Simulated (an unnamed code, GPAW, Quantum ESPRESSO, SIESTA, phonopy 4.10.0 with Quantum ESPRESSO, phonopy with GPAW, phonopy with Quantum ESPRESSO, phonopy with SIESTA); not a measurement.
# SnPbSe3 (Pm-3m): frozen phonons in the unit cell

Wanted: relaxed cell and Γ modes of SnPbSe3 (Pm-3m), from more than one program.

Program: Quantum ESPRESSO 7.5. Level of theory: DFT LDA, plane waves, GBRV ultrasoft pseudopotentials (first level). Results are calculated unless marked as measured.

The structure was built from a prototype and need not be the compound's stable phase.

### 1. The starting structure

It takes space group Pm-3m (No. 221, cubic). The conventional cell has a = 5.645 Å, b = 5.645 Å, c = 5.645 Å, α = 90.00°, β = 90.00°, γ = 90.00°. Pb has 12 Se at 3.99 Å nearest. Nearest to Sn lie 6 Se at 2.82 Å. Se has 2 Sn at 2.82 Å nearest. Farther neighbours and most contacts between anions are not listed.

### 2. A probe with smearing

A cheap run with smearing and empty bands tells whether the crystal has a gap, which sets the smearing width and the k meshes later on.

This step: DFT LDA, scalar-relativistic, plane waves, PAW; PAW set soft_1 (unnamed code).

Contents of input.yaml:

```yaml
crystal:
  lattice:
    - [5.6454, 0.0, 0.0]
    - [0.0, 5.6454, 0.0]
    - [0.0, 0.0, 5.6454]
  atoms:
    - { symbol: Pb, position: [0.0, 0.0, 0.0] }
    - { symbol: Sn, position: [0.5, 0.5, 0.5] }
    - { symbol: Se, position: [0.5, 0.5, 0.0] }
    - { symbol: Se, position: [0.5, 0.0, 0.5] }
    - { symbol: Se, position: [0.0, 0.5, 0.5] }
kpoints:
  mp_grid: { grid: [4, 4, 4] }
hamiltonian:
  xc: lda
  pseudopotentials: { kind: paw, paw: { folder: soft_1 }, xc_functional: pbe }
scf:
  occupations: { method: gaussian, width: 0.1 }
output:
  forces: true
  stress: true
  eigenvalues: true
```

The run is started by

```bash
> dft run input.yaml --threads 4 --pin off --max-ram 9216MiB --backend cpu --events-out ev --progress --plain --runs-dir out
```

Numbers of over 12 decimals in the logs are rounded to 6 here.

Output:

```text
Engine: dft, aarch64-unknown-linux-gnu
Pseudopotentials: kind: paw
Pseudopotential: Pb, paw, valence charge 14, recommended cutoff 420 eV (normal), soft_1/Pb.paw
Pseudopotential: Sn, paw, valence charge 14, recommended cutoff 420 eV (normal), soft_1/Sn.paw
Pseudopotential: Se, paw, valence charge 16, recommended cutoff 420 eV (normal), soft_1/Se.paw
Functional definition: SPW92
  exchange = slater_x
  correlation = pw_c
Crystal: 5 atoms, lattice volume = 179.922 Å³
Basis set: ecut = 420 eV, 3431 PW (Γ)
Bands: 46, of which v1, the nominal top of the filled ones, is band 38 counted from 1 (37 counted from 0)
Symmetry: 48 space group operations
Space group: Pm-3m (ITA 221), of the structure as read, at distance tolerance 5.6e-5 Å
k-points: 10 of 64
Non-local potential: Pb, projectors of the file, l = 0: 2, l = 1: 2, l = 2: 2, l = 3: 1
Non-local potential: Sn, projectors of the file, l = 0: 2, l = 1: 2, l = 2: 2, l = 3: 1
[...]
--- Forces (eV/Å), atoms counted from 1 ---
  atom   1  Pb    -0.00000000     0.00000000     0.00000000
  atom   2  Sn     0.00000000     0.00000000     0.00000000
  atom   3  Se    -0.00000000     0.00000000     0.00000000
  atom   4  Se    -0.00000000    -0.00000000     0.00000000
  atom   5  Se    -0.00000000     0.00000000     0.00000000
  max |Σ_I F_I| component: 7.28e-30 eV/Å
--- Stress (GPa, compression-positive) ---
       -7.901693       0.000000       0.000000
        0.000000      -7.901693       0.000000
        0.000000       0.000000      -7.901693
  P = ⅓ Tr σ = -7.9017 GPa (-79.017 kbar)
--- Band table (eV; the first three rows and the last of 10) ---
  k-point 0: bands = [... 34 lower, 3.7600, 3.7600, 4.0881, 4.0881, 4.0881, 6.8194, 6.8194, 6.8194, ... 4 higher]
  k-point 1: bands = [... 34 lower, 3.5763, 3.9495, 4.0658, 4.0658, 4.2744, 5.8865, 6.5458, 6.5458, ... 4 higher]
  k-point 2: bands = [... 34 lower, 3.3020, 3.8235, 4.1475, 4.1475, 4.8481, 5.6029, 6.2910, 6.2910, ... 4 higher]
  k-point 9: bands = [... 34 lower, 3.9010, 4.9228, 4.9228, 4.9228, 6.5831, 6.5831, 6.5831, 6.9248, ... 4 higher]
[key lines of the parts left out:]
SCF converged after 10 iterations
Free energy (F): -33631.935650 eV
Fermi energy:    4.553920 eV
```

The job ended after 1.9 s (4 threads of Arm Neoverse V1, shared host; peak memory 0.51 GiB; 6.7 s of CPU time).

Numbers from this step:

* pressure: -7.902 GPa
* volume per atom: 35.98 Å³
* gap on the k-mesh: 0 eV

No gap opens on this mesh, so smearing is kept; the start stands at -7.9 GPa.

### 3. Relaxing the cell, Quantum ESPRESSO LDA

A level has its own equilibrium cell, which is sought here; levels that aren't relaxed below take the first one's cell. Plane waves with GBRV ultrasoft potentials: the basis doesn't move with the atoms and converges with the cutoff.

This step: DFT LDA, plane waves, GBRV ultrasoft pseudopotentials (Quantum ESPRESSO 7.5).

Contents of relax.py:

```python
import os
import numpy as np
from ase.io import read, write
from ase.calculators.espresso import Espresso, EspressoProfile
from ase.constraints import FixSymmetry
from ase.optimize import BFGS
from ase.filters import FrechetCellFilter

def calculator(label):
    return Espresso(profile=EspressoProfile(command='mpirun -n 4 pw.x -nk 4', pseudo_dir=os.path.abspath('pseudo')), directory=label,
                    pseudopotentials={'Pb': 'Pb.upf', 'Sn': 'Sn.upf', 'Se': 'Se.upf'}, kpts=(6, 6, 6),
                    input_data=dict(ecutwfc=54.0, ecutrho=324.0, occupations='smearing', smearing='fd', degauss=0.00735, conv_thr=1e-10,
                                    mixing_beta=0.7, electron_maxstep=200, tprnfor=True, tstress=True, disk_io='none'))

atoms = read('POSCAR')
atoms.set_constraint(FixSymmetry(atoms, symprec=1e-3))
atoms.calc = calculator('relax')
opt = BFGS(FrechetCellFilter(atoms), trajectory='relax.traj')
if not opt.run(fmax=0.002, steps=80):
    raise RuntimeError('relaxation not converged')
print('cell', atoms.cell.cellpar().round(4), 'volume per atom', round(atoms.get_volume() / len(atoms), 4))
```

Contents of POSCAR:

```
Pb Sn Se
 1.0000000000000000
     5.6454000000000004    0.0000000000000000    0.0000000000000000
     0.0000000000000000    5.6454000000000004    0.0000000000000000
     0.0000000000000000    0.0000000000000000    5.6454000000000004
 Pb  Sn  Se 
   1   1   3
Direct
  0.0000000000000000  0.0000000000000000  0.0000000000000000
  0.5000000000000000  0.5000000000000000  0.5000000000000000
  0.5000000000000000  0.5000000000000000  0.0000000000000000
  0.5000000000000000  0.0000000000000000  0.5000000000000000
  0.0000000000000000  0.5000000000000000  0.5000000000000000
```

The run is started by

```bash
> python relax.py
```

Output:

```text
[clock times left out]
Step          Energy          fmax
BFGS:    0    -6154.928159        1.816668
BFGS:    1    -6155.063123        1.751874
BFGS:    2    -6155.903262        1.115101
BFGS:    3    -6156.276304        0.178707
BFGS:    4    -6156.278114        0.041314
BFGS:    5    -6156.279745        0.000854
cell [ 5.1523  5.1523  5.1523 90.     90.     90.    ] volume per atom 27.3554
```

The steps of the relaxation:

```tsv
step	energy less that of the first step (eV)	volume (Å³)
1	0.0000	179.92
2	-0.1350	177.14
3	-0.9751	157.11
4	-1.3481	139.34
5	-1.3500	136.19
6	-1.3516	136.78
```

```tsv
conventional cell, symmetrised	before	after	change
a (Å)	5.645	5.152	-8.7 %
b (Å)	5.645	5.152	-8.7 %
c (Å)	5.645	5.152	-8.7 %
volume (Å³/atom)	35.98	27.36	-24.0 %
```

Final coordinates:

```
Pb Sn Se
1.0
     5.15234    0.00000    0.00000
     0.00000    5.15234    0.00000
     0.00000    0.00000    5.15234
Pb Sn Se
1 1 3
Direct
  0.00000 0.00000 0.00000
  0.50000 0.50000 0.50000
  0.50000 0.50000 0.00000
  0.50000 0.00000 0.50000
  0.00000 0.50000 0.50000
```

Worked out from the results:

| Property | Result |
| --- | --- |
| volume per atom | 27.36 Å³ |

The cutoff is raised for this step, since the stress converges more slowly than the forces and a low one would shrink the cell.

### 4. Forces on displaced atoms, Quantum ESPRESSO LDA (own cell)

At the zone centre all cells move alike, so single atoms of the unit cell are moved, by 0.02 Å along the few directions that symmetry leaves unlike.

Contents of forces.py:

```python
import os
import numpy as np
from ase.io import read, write
from ase.calculators.espresso import Espresso, EspressoProfile
from glob import glob

def calculator(label):
    return Espresso(profile=EspressoProfile(command='mpirun -n 4 pw.x -nk 4', pseudo_dir=os.path.abspath('pseudo')), directory=label,
                    pseudopotentials={'Pb': 'Pb.upf', 'Sn': 'Sn.upf', 'Se': 'Se.upf'}, kpts=(6, 6, 6),
                    input_data=dict(ecutwfc=40.0, ecutrho=240.0, occupations='smearing', smearing='fd', degauss=0.00735, conv_thr=1e-10,
                                    mixing_beta=0.7, electron_maxstep=200, tprnfor=True, tstress=False, disk_io='none'))

forces = []
for name in sorted(glob('POSCAR-*')):
    atoms = read(name, format='vasp')
    atoms.calc = calculator(name.replace('POSCAR', 'disp'))
    forces.append(atoms.get_forces())
    print(name, 'energy', round(atoms.get_potential_energy(), 6), 'eV  largest force', round(float(abs(forces[-1]).max()), 5), 'eV/A', flush=True)
np.save('forces.npy', np.array(forces))
```

Contents of POSCAR:

```
Pb Sn Se
 1.0000000000000000
     5.1523357999999986    0.0000000000000000    0.0000000000000000
     0.0000000000000000    5.1523357999999986    0.0000000000000000
     0.0000000000000000    0.0000000000000000    5.1523357999999986
 Pb  Sn  Se 
   1   1   3
Direct
  0.0000000000000000  0.0000000000000000  0.0000000000000000
  0.5000000000000000  0.5000000000000000  0.5000000000000000
  0.5000000000000000  0.5000000000000000  0.0000000000000000
  0.5000000000000000  0.0000000000000000  0.5000000000000000
  0.0000000000000000  0.5000000000000000  0.5000000000000000
```

Contents of displace.py:

```python
import phonopy
from phonopy.interface.calculator import read_crystal_structure, write_supercells_with_displacements

cell, info = read_crystal_structure('POSCAR', interface_mode='vasp')
ph = phonopy.Phonopy(cell, supercell_matrix=[1, 1, 1], primitive_matrix='P')
ph.generate_displacements(distance=0.02)
write_supercells_with_displacements('vasp', ph.supercell, ph.supercells_with_displacements)
ph.save('phonopy_disp.yaml')
print(len(ph.supercells_with_displacements), 'displaced supercells of', len(ph.supercell), 'atoms')
```

The run is started by

```bash
> python displace.py
> python forces.py
```

Output:

```text
POSCAR-001 energy -6156.146063 eV  largest force 0.05666 eV/A
POSCAR-002 energy -6156.144167 eV  largest force 0.18759 eV/A
POSCAR-003 energy -6156.14457 eV  largest force 0.16638 eV/A
```

The largest force components lie between 0.057 and 0.19 eV/Å. The forces are taken at 40 Ry, well under the cutoff of the relaxation, so they carry a larger basis error.

### 5. From forces to phonons, Quantum ESPRESSO LDA (own cell)

Forces over shifts give the constants, symmetry fills in the rest, and the drift of the forces is removed so that the acoustic modes vanish at Γ.

Contents of phonons.py:

```python
import numpy as np
import phonopy

ph = phonopy.load('phonopy_disp.yaml', produce_fc=False, is_nac=False)
f = np.load('forces.npy')
ph.forces = f - f.mean(axis=1, keepdims=True)
ph.produce_force_constants()
ph.symmetrize_force_constants()
ph.run_qpoints([[0, 0, 0]])
print('THz', np.round(ph.qpoints.frequencies[0], 3))
ph.set_irreps([0, 0, 0], degeneracy_tolerance=0.05)
ph.show_irreps()
```

The run is started by

```bash
> python phonons.py
```

Output:

```text
THz [-3.304 -3.304 -3.304 -2.848 -2.848 -2.848 -1.214 -1.214 -1.214 -0.
 -0.     0.     7.209  7.209  7.209]

-------------------------------
  Irreducible representations
-------------------------------
q-point: [0. 0. 0.]
Point group: m-3m
Point group at q-point: m-3m

Original rotation matrices:

     1         2         3         4         5         6
 --------  --------  --------  --------  --------  --------
  1  0  0  -1  0  0   0 -1  0   0  1  0  -1  0  0   1  0  0
  0  1  0   0 -1  0   1  0  0  -1  0  0   0 -1  0   0  1  0
  0  0  1   0  0 -1   0  0  1   0  0 -1   0  0  1   0  0 -1

     7         8         9        10        11        12
 --------  --------  --------  --------  --------  --------
  0  1  0   0 -1  0   1  0  0  -1  0  0   0 -1  0   0  1  0
 -1  0  0   1  0  0   0 -1  0   0  1  0  -1  0  0   1  0  0
  0  0  1   0  0 -1   0  0 -1   0  0  1   0  0 -1   0  0  1

    13        14        15        16        17        18
 --------  --------  --------  --------  --------  --------
 -1  0  0   1  0  0   0  1  0   0 -1  0   0  0  1   0  0 -1
  0  1  0   0 -1  0   1  0  0  -1  0  0   1  0  0  -1  0  0
  0  0 -1   0  0  1   0  0 -1   0  0  1   0  1  0   0 -1  0

    19        20        21        22        23        24
 --------  --------  --------  --------  --------  --------
  0  0  1   0  0 -1   0  0  1   0  0 -1   0  0  1   0  0 -1
  0 -1  0   0  1  0  -1  0  0   1  0  0   0  1  0   0 -1  0
  1  0  0  -1  0  0   0 -1  0   0  1  0  -1  0  0   1  0  0

    25        26        27        28        29        30
 --------  --------  --------  --------  --------  --------
  0  0 -1   0  0  1   0  0 -1   0  0  1   0  0 -1   0  0  1
  1  0  0  -1  0  0   0 -1  0   0  1  0  -1  0  0   1  0  0
  0 -1  0   0  1  0  -1  0  0   1  0  0   0  1  0   0 -1  0

    31        32        33        34        35        36
 --------  --------  --------  --------  --------  --------
  0  0 -1   0  0  1   0  1  0   0 -1  0   1  0  0  -1  0  0
[...]
37        38        39        40        41        42
 --------  --------  --------  --------  --------  --------
[...]
43        44        45        46        47        48
 --------  --------  --------  --------  --------  --------
[...]
Transformation matrix:

 1.000  0.000  0.000
 0.000  1.000  0.000
 0.000  0.000  1.000

Rotation matrices after transformation matrix:

     E         i        C4        S4       C4^2       sgh
 --------  --------  --------  --------  --------  --------
[...]
C4        S4       C4^2       sgh       C2        sgd
 --------  --------  --------  --------  --------  --------
[...]
C4^2       sgh       C2        sgd       C3        S6
 --------  --------  --------  --------  --------  --------
[...]
C2        sgd       C3        S6        C4        S4
 --------  --------  --------  --------  --------  --------
[...]
C3        S6        C2        sgd       C3        S6
 --------  --------  --------  --------  --------  --------
[...]
C4        S4        C3        S6        C4        S4
 --------  --------  --------  --------  --------  --------
[...]
0  1  0   0 -1  0   0  0  1   0  0 -1   0  0  1   0  0 -1
  1  0  0  -1  0  0   1  0  0  -1  0  0   0 -1  0   0  1  0

    C3        S6        C2        sgd       C3        S6
 --------  --------  --------  --------  --------  --------
  0 -1  0   0  1  0  -1  0  0   1  0  0   0 -1  0   0  1  0
  0  0  1   0  0 -1   0  0  1   0  0 -1   0  0 -1   0  0  1
 -1  0  0   1  0  0   0  1  0   0 -1  0   1  0  0  -1  0  0

    C2        sgd       C3        S6        C4        S4
 --------  --------  --------  --------  --------  --------
 -1  0  0   1  0  0   0  1  0   0 -1  0   1  0  0  -1  0  0
  0  0 -1   0  0  1   0  0 -1   0  0  1   0  0 -1   0  0  1
  0 -1  0   0  1  0  -1  0  0   1  0  0   0  1  0   0 -1  0

Character table:

  1 (  -3.304): T1u
    ( 3,   0.0) ( 3, 180.0) ( 1,   0.0) ( 1, 180.0) ( 1, 180.0) ( 1,   0.0)
    ( 1,   0.0) ( 1, 180.0) ( 1, 180.0) ( 1,   0.0) ( 1, 180.0) ( 1,   0.0)
    ( 1, 180.0) ( 1,   0.0) ( 1, 180.0) ( 1,   0.0) ( 0,   0.0) ( 0,   0.0)
    ( 1, 180.0) ( 1,   0.0) ( 0,   0.0) ( 0,   0.0) ( 1,   0.0) ( 1, 180.0)
    ( 0,   0.0) ( 0,   0.0) ( 1, 180.0) ( 1,   0.0) ( 0,   0.0) ( 0,   0.0)
    ( 1,   0.0) ( 1, 180.0) ( 0,   0.0) ( 0,   0.0) ( 1,   0.0) ( 1, 180.0)
    ( 0,   0.0) ( 0,   0.0) ( 1, 180.0) ( 1,   0.0) ( 0,   0.0) ( 0,   0.0)
    ( 1, 180.0) ( 1,   0.0) ( 0,   0.0) ( 0,   0.0) ( 1,   0.0) ( 1, 180.0)

  4 (  -2.848): T2u
    ( 3,   0.0) ( 3, 180.0) ( 1, 180.0) ( 1,   0.0) ( 1, 180.0) ( 1,   0.0)
    ( 1, 180.0) ( 1,   0.0) ( 1, 180.0) ( 1,   0.0) ( 1,   0.0) ( 1, 180.0)
    ( 1, 180.0) ( 1,   0.0) ( 1,   0.0) ( 1, 180.0) ( 0,   0.0) ( 0,   0.0)
    ( 1,   0.0) ( 1, 180.0) ( 0,   0.0) ( 0,   0.0) ( 1, 180.0) ( 1,   0.0)
    ( 0,   0.0) ( 0,   0.0) ( 1,   0.0) ( 1, 180.0) ( 0,   0.0) ( 0,   0.0)
    ( 1, 180.0) ( 1,   0.0) ( 0,   0.0) ( 0,   0.0) ( 1, 180.0) ( 1,   0.0)
    ( 0,   0.0) ( 0,   0.0) ( 1,   0.0) ( 1, 180.0) ( 0,   0.0) ( 0,   0.0)
    ( 1,   0.0) ( 1, 180.0) ( 0,   0.0) ( 0,   0.0) ( 1, 180.0) ( 1,   0.0)

  7 (  -1.214): T1u
[...]
10 (  -0.000): T1u
[...]
13 (   7.209): T1u
    ( 3,   0.0) ( 3, 180.0) ( 1,   0.0) ( 1, 180.0) ( 1, 180.0) ( 1,   0.0)
    ( 1,   0.0) ( 1, 180.0) ( 1, 180.0) ( 1,   0.0) ( 1, 180.0) ( 1,   0.0)
    ( 1, 180.0) ( 1,   0.0) ( 1, 180.0) ( 1,   0.0) ( 0,   0.0) ( 0,   0.0)
    ( 1, 180.0) ( 1,   0.0) ( 0,   0.0) ( 0,   0.0) ( 1,   0.0) ( 1, 180.0)
    ( 0,   0.0) ( 0,   0.0) ( 1, 180.0) ( 1,   0.0) ( 0,   0.0) ( 0,   0.0)
    ( 1,   0.0) ( 1, 180.0) ( 0,   0.0) ( 0,   0.0) ( 1,   0.0) ( 1, 180.0)
    ( 0,   0.0) ( 0,   0.0) ( 1, 180.0) ( 1,   0.0) ( 0,   0.0) ( 0,   0.0)
    ( 1, 180.0) ( 1,   0.0) ( 0,   0.0) ( 0,   0.0) ( 1,   0.0) ( 1, 180.0)
```

Numbers from this step:

| Property | Result |
| --- | --- |
| highest optical zone-centre mode (no LO-TO term) | 240.5 cm⁻¹ |
| lowest optical zone-centre mode | -110.2 cm⁻¹ |

No LO-TO term; unit eigenvectors of the mass-weighted matrix. Modes at Γ, with each element's share of the kinetic energy (negative means imaginary):

```tsv
mode	frequency (cm⁻¹)	symmetry	Pb %	Sn %	Se %
1	-110.2	T1u	26	6	68
2	-110.2	T1u	26	6	68
3	-110.2	T1u	26	6	68
4	-95.0	T2u	0	0	100
5	-95.0	T2u	0	0	100
6	-95.0	T2u	0	0	100
7	-40.5	T1u	37	45	18
8	-40.5	T1u	37	45	18
9	-40.5	T1u	37	45	18
10	0.0	T1u	37	21	42
11	0.0	T1u	37	21	42
12	0.0	T1u	37	21	42
13	240.5	T1u	0	28	72
14	240.5	T1u	0	28	72
15	240.5	T1u	0	28	72
```

Displacements in mode 1 (-110.2 cm⁻¹), the largest set to 1:
```
Pb1  0.00 -0.06 -0.54
Sn2  0.00 -0.04 -0.34
Se3  0.00  0.12 -0.09
Se4  0.00 -0.01  1.00
Se5  0.00  0.12  1.00
```

Displacements in mode 14 (240.5 cm⁻¹), the largest set to 1:
```
Pb1  0.00  0.00 -0.01
Sn2  0.00 -0.05 -0.51
Se3  0.00 -0.01  1.00
Se4  0.00  0.10 -0.10
Se5  0.00 -0.01 -0.10
```

The lowest optical mode at Γ is imaginary, 110i cm⁻¹.

### 6. Forces on displaced atoms, GPAW LDA

Plane waves don't move with the atoms and converge with the cutoff; the PAW setups add fixed atomic parts.

This step: DFT LDA, scalar-relativistic, plane waves, GPAW PAW setups (GPAW 26.7.0).

Contents of forces.py:

```python
import os
import numpy as np
from ase.io import read, write
from gpaw import GPAW, PW, FermiDirac
from glob import glob
from ase.parallel import parprint, world

def calculator(label):
    return GPAW(mode=PW(500), xc='LDA', kpts={'size': (8, 8, 8), 'gamma': True}, occupations=FermiDirac(0.1),
                convergence={'forces': 1e-4, 'density': 1e-7}, maxiter=200, txt=label + '.txt')

forces = []
for name in sorted(glob('POSCAR-*')):
    atoms = read(name, format='vasp')
    atoms.calc = calculator(name.replace('POSCAR', 'disp'))
    forces.append(atoms.get_forces())
    parprint(name, 'energy', round(atoms.get_potential_energy(), 6), 'eV  largest force', round(float(abs(forces[-1]).max()), 5), 'eV/A', flush=True)
if world.rank == 0:
    np.save('forces.npy', np.array(forces))
```

POSCAR is that of step 4.

displace.py is that of step 4.

The run is started by

```bash
> python displace.py
> mpirun -n 4 gpaw python forces.py
```

Output:

```text
POSCAR-001 energy -21.435269 eV  largest force 0.05738 eV/A
POSCAR-002 energy -21.433391 eV  largest force 0.18619 eV/A
POSCAR-003 energy -21.433685 eV  largest force 0.17041 eV/A
```

Worked out from the results:

- net force left over, by displaced cell: 1.00e-5, 6.00e-5, 1.00e-5 eV/Å

The largest force components lie between 0.057 and 0.19 eV/Å.

(Continued in part 2 of 2.)

[Host names and launcher messages were left out of these logs when they were recorded.]

[Logs are printed without paths, hosts, clocks, repeated set-up lines and the standing remarks that a program may print on its own settings, such as how far it seeks lower states.]

[Hosts, paths, dates, database ids (printed as entryN), source tags and the programs' standing remarks are cut or masked in the printed files.]
